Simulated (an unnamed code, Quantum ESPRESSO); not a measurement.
# 2H-MoSe2 on 2H-MoS2, AA' stacking: the dipole at a withheld member of a series

Method. Quantum ESPRESSO 7.5, PBE, GBRV ultrasoft. Cell and atoms are relaxed without a field with a D3(BJ) correction and then held. Sawtooth field with dipole correction, 17 Å of vacuum in the starting cell, Fermi-Dirac smearing of 0.002 Ry; bands along a path at each field. The series steps the field along the normal.

```
field along the normal  dipole (e Å)
                 0 V/Å         0.006
              0.05 V/Å         0.033
               0.1 V/Å         0.060
               0.2 V/Å         0.113
               0.3 V/Å         0.167
```

One more run was made and is withheld. What is the dipole at 0.4 V/Å?

**Worked estimate.** The rows at 0.2 V/Å and 0.3 V/Å give a slope of (0.167 − (0.113))/(0.3 − (0.2)) = 0.54, so a straight line gives 0.221 e Å. A parabola through these and the row at 0.1 V/Å gives 0.222 e Å.

What the calculation gave: 0.221 e Å. The line misses by 0.000 and the parabola by +0.001 e Å. Both misses are under 5 % of the step from the nearer row.

Caveats: Ions are held; semilocal gaps are too small; in strong fields empty levels can belong to the vacuum; one stacking. The layers share one strained lattice. Members without a usable value, or on the other side of zero field or charge, are not listed.

Wall times in the study that this comes from, which may hold more runs than are used here (PBE, MoSeS, 6 atoms), all on 4 MPI ranks of Arm Neoverse V1, shared host:

| program | run | k-mesh | cutoff | runs | wall time |
| --- | --- | --- | --- | --- | --- |
| Quantum ESPRESSO's pw.x | SCF | 12×12×1 | 40 Ry | 11 | 2 to 4.5 min each |
| Quantum ESPRESSO's pp.x | post-processing | – | – | 11 | 1.2 to 1.4 s each |
| Quantum ESPRESSO's pw.x | bands at fixed density | – | 40 Ry | 11 | 50 to 56 s each |

Each time is that of one step. Some steps read the files of earlier runs, which need not all be listed here.

[Logs are printed without paths, hosts, clocks, repeated set-up lines and the standing remarks that a program may print on its own settings, such as how far it seeks lower states.]
